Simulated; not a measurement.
# What other settings do to the phonons of SiTe2 monolayer (2H), part 2 of 2

Aim: a phonon run on SiTe2 monolayer (2H) at the usual settings, then tests of other inputs against it.

DFT PBE, scalar-relativistic, plane waves, PAW.

So far, highest frequency on the path or at a solved wavevector (cm⁻¹): step 3 (response at finite wavevector) 247; step 5 (q mesh 2×2×1) 247.

**6. Test: listed wavevectors**

The change under test: listed wavevectors. Wavevectors can be solved one by one, with no interpolation.

The input, input.yaml:

```yaml
crystal:
  lattice:
    - [3.5762800656, 0.0, 0.0]
    - [-1.7881400328, 3.0971493879, 0.0]
    - [0.0, 0.0, 31.0]
  atoms:
    - { symbol: Si, position: [0.3333333333, 0.6666666667, 0.3225806452] }
    - { symbol: Te, position: [0.6666666667, 0.3333333333, 0.3840501299] }
    - { symbol: Te, position: [0.6666666667, 0.3333333333, 0.2611111605] }
  periodic: [true, true, false]
kpoints:
  mp_grid: { grid: [18, 18, 1] }
hamiltonian:
  xc: pbe
scf:
  occupations: { method: methfessel_paxton, width: 0.15 }
output:
  eigenvalues: true
phonons:
  method: dfpt
  qpoints: [[0.5, 0, 0], [0.5, 0.5, 0], [0.25, 0, 0]]
```

Run with:

```sh
dft run input.yaml --threads 8 --pin off --max-ram 14336MiB --backend cpu --events-out ev --progress --plain --runs-dir out
```

Numbers of over 12 decimals in the logs are rounded to 6 here.

The log of the run:

```text
Warning: the 18x18x1 k mesh does not hold 1 of the 3 requested q, among them q = (0.25, 0, 0) of phonons.qpoints (the mesh's divisions times q: (4.5, 0, 0)), which it misses, and the deck smears. If the converged state has partly filled bands (fractional occupations, or a band filled at one k or k + q and empty at another: a metal; a gapped crystal whose smearing reaches a band edge, as Fermi-Dirac does for a gap under about twenty widths; or one whose k mesh leaves the Fermi level beyond a band edge at some k + q) the run will refuse this, after the SCF or at the pair pass of the first q whose k + q partners show such bands. [rest of the remark cut]
Warning: the 18x18x1 k mesh does not hold 1 of the 3 requested q, among them q = (0.25, 0, 0) of phonons.qpoints (the mesh's divisions times q: (4.5, 0, 0)), which it misses. Where each spin channel of the converged state fills one whole number of bands, its own, at every k and k + q (a gapped crystal under scf.occupations.method: fixed, without spin polarisation, is such a state), the run solves such a q all the sam [...]
Warning: crystal.symmetry: narrowed to the stabiliser of the run's FFT grids — unitary ops 12 → 6. A phonons.method: dfpt run fills in the rows of the dynamical matrix that it does not solve by its symmetry operations, which is exact only for operations that map its FFT grids onto themselves: filled in by any other, the frequencies could depend on the order in which like atoms are typed, or, by more than the grids' own error, on where the crystal sits among the grids' points. Excluded: 6 operations. The run can therefore solve more perturbations, solve them on more k-points, or both, and cost more. [rest of the remark cut]
Engine: dft, x86_64-unknown-linux-gnu
Pseudopotentials: kind: paw
Pseudopotential: Si, paw, valence charge 4, recommended cutoff 420 eV (normal), Si.paw
Pseudopotential: Te, paw, valence charge 16, recommended cutoff 420 eV (normal), Te.paw
Functional definition: PBE
  parameter kappa = 0.804
  parameter beta = 0.066725
  exchange = pbe_x(kappa = kappa, mu = beta*pi^2/3)
  correlation = pbe_c(beta = beta)
Crystal: 3 atoms, lattice volume = 343.364 Å³
Basis set: ecut = 420 eV (smoothed over ±3.0 %; plane waves to 437.0 eV, density to 1747.9 eV), 6981 PW (Γ), exchange–correlation on 50×50×432 points (8 copies of the dense FFT grid, shifted against one another)
Bands: 22, of which v1, the nominal top of the filled ones, is band 18 counted from 1 (17 counted from 0)
Symmetry: 12 space group operations
k-points: 91 of 324 (irreducible under 2 space group operations, time reversal used)
Non-local potential: Si, projectors of the file, l = 0: 2, l = 1: 2, l = 2: 2
Non-local potential: Te, projectors of the file, l = 0: 2, l = 1: 2, l = 2: 2, l = 3: 2
[...]
SCF iter   4: F=—  HF=-14594.842913 eV  |F-HF|=—  |Δ(HF+E_count)|=   1.65e-4  S|Δr|=    0.00e0  Δρ=1.32e-4  dr2=8.29e-5  ethr=2.28e-6  ⟨swp⟩=3.5  Hψ=4154  notcnv=0  defer=17
SCF iter   5: F=—  HF=-14594.842892 eV  |F-HF|=—  |Δ(HF+E_count)|=   2.09e-5  S|Δr|=    0.00e0  Δρ=2.30e-5  dr2=5.05e-6  ethr=2.30e-7  ⟨swp⟩=2.2  Hψ=3807  notcnv=0  defer=17
SCF iter   6: F=—  HF=-14594.842892 eV  |F-HF|=—  |Δ(HF+E_count)|=   8.66e-7  S|Δr|=    0.00e0  Δρ=6.92e-6  dr2=4.28e-7  ethr=1.40e-8  ⟨swp⟩=3.6  Hψ=4176  notcnv=0  defer=17
SCF iter   7: F=—  HF=-14594.842927 eV  |F-HF|=—  |Δ(HF+E_count)|=   3.40e-5  S|Δr|=    0.00e0  Δρ=8.37e-7  dr2=2.82e-9  ethr=1.19e-9  ⟨swp⟩=3.3  Hψ=4292  notcnv=0  defer=17
SCF iter   8: F=—  HF=-14594.842927 eV  |F-HF|=—  |Δ(HF+E_count)|=  6.55e-10  S|Δr|=    0.00e0  Δρ=2.60e-7  dr2=3.60e-10  ethr=7.82e-12  ⟨swp⟩=3.9  Hψ=4968  notcnv=0  defer=17
SCF iter   9: F=-14594.842927 eV  HF=-14594.842927 eV  |F-HF|=8.37e-11  |Δ(HF+E_count)|=  5.42e-10  S|Δr|=    0.00e0  Δρ=4.85e-8  dr2=8.54e-12  ethr=1.00e-12  ⟨swp⟩=15.3  Hψ=18674  notcnv=0
SCF 1 converged in 9 iterations: F = -14594.842927 eV  dr2 = 8.54e-12
[...]
DFPT response loops at Γ: preconditioner auto → none (partly filled bands, converged f_vac=0.735); β = 0.50; Broyden in place of MSR1
Step failed. What follows is not a result of the run: it is the report of the last solve that finished, which converged after 9 SCF iterations.
Free energy (F): -14594.842927 eV
Harris-Foulkes:  -14594.842927 eV  (|F-HF|=8.37e-11)
Internal energy: -14594.846072 eV  (E = F + TS)
E sigma→0 (E₀):  -14594.843713 eV
Entropy (-TS):   0.003145 eV (1.048 meV/atom)
Fermi energy:    -4.857929 eV
--- Per-component energies (eV) ---
  E_band       = -991.265649
  E_kinetic    = 399.386214
  E_local      = -61845.674195  (includes V_loc(G=0)·N_el)
  E_nonlocal   = -595.133313
  E_hartree    = 31032.862100
  E_xc         = -303.067637
  E_vxc        = -253.994221  (∫ρ·V_xc dr)
  E_paw        = -9836.579740  (= ΣΔE_a)
  E_vpaw       = -761.574047  (= ΣTr[D̂ρ^β])
  E_aug_tail   = -0.000117  (compensation charges beyond the density's cutoff)
  E_ewald      = 26553.360616
  E_smearing   = 0.003145  (= −TS)
  E_closure    = -0.000000  (closes the sum)
  Σ components = -14594.842927   (vs F -14594.842927, Δ=0.00e0)
--- Band table (eV; the first three rows and the last of 91) ---
  k-point 0: bands = [... 14 lower, -4.2918, -4.2918, -3.6414, -3.1358, -3.1358, -1.2869, -1.2869, -0.8369]
  k-point 1: bands = [... 14 lower, -4.8685, -4.4107, -3.5145, -3.3692, -3.2146, -1.4295 (-1.4294°), -1.1786, -0.7352]
  k-point 2: bands = [... 14 lower, -5.8422, -4.7063, -4.3697, -3.4267, -3.1790, -1.7691 (-1.7690°), -0.9348, -0.5452]
  k-point 90: bands = [... 14 lower, -8.8100, -8.4970, -6.9841, -5.6675, -4.9598, -2.9470, -0.9377, -0.3650]
  ° read free of the cell's end (the report's vacuum.weakly_bound_levels)
End of that report.
Error: the 18x18x1 k mesh cannot serve 1 of the 3 requested q, among them q = (0.25, 0, 0) of phonons.qpoints (the mesh's divisions times q: (4.5, 0, 0)), which it misses, and this state has partly filled bands (fractional occupations, or a band filled at one k or k + q and empty at another: a metal; a gapped crystal whose smearing reaches a band edge, as Fermi-Dirac does for a gap under about twenty widths; or one w [...]
```

Elapsed: 7.7 s, on 8 threads of Intel Xeon 6975P-C (Granite Rapids), shared host; peak memory 2 GiB.

The run ended with an error after its SCF cycle had converged; no result of it is taken.

The program's message: “the 18x18x1 k mesh cannot serve 1 of the 3 requested q, among them q = (0.25, 0, 0) of phonons.qpoints (the mesh's divisions times q: (4.5, 0, 0)), which it misses, and this state has partly filled ba …”

**7. What came out**

```
highest optical mode at the zone centre (no LO-TO term), base                  : 163 cm⁻¹
lowest optical zone-centre mode, base                                          : 58.0 cm⁻¹
highest optical mode at the zone centre (no LO-TO term), response accuracy low : 163 cm⁻¹
lowest optical zone-centre mode, response accuracy low                         : 58.0 cm⁻¹
```

**Reading.** With a path without a q mesh the run was refused at the start: a path without a q mesh. With response accuracy low the modes at Γ move by less than 0.1 cm⁻¹. With listed wavevectors the run ended with an error. The base run itself has imaginary modes: it ran to its end, but the structure is not a minimum. With no gap, or one that is small against the smearing, the frequencies hang on the k mesh and the smearing, most of all near Kohn anomalies. In a sheet or slab the interpolated bending branch near Γ is rough, since the rotational sum rule isn't imposed. Spin-orbit coupling is left out, which can matter for the heavy elements here. A phonon run warned that its eigensolver left some bands unconverged in a pass. The starting cell was built on a prototype and not taken from a measurement. These are harmonic frequencies at zero temperature: anharmonic shifts, linewidths and thermal expansion are left out.

[Logs are printed without paths, hosts, clocks, repeated set-up lines and the standing remarks that a program may print on its own settings, such as how far it seeks lower states.]

[Hosts, paths, dates, database ids (printed as entryN), source tags and the programs' standing remarks are cut or masked in the printed files.]
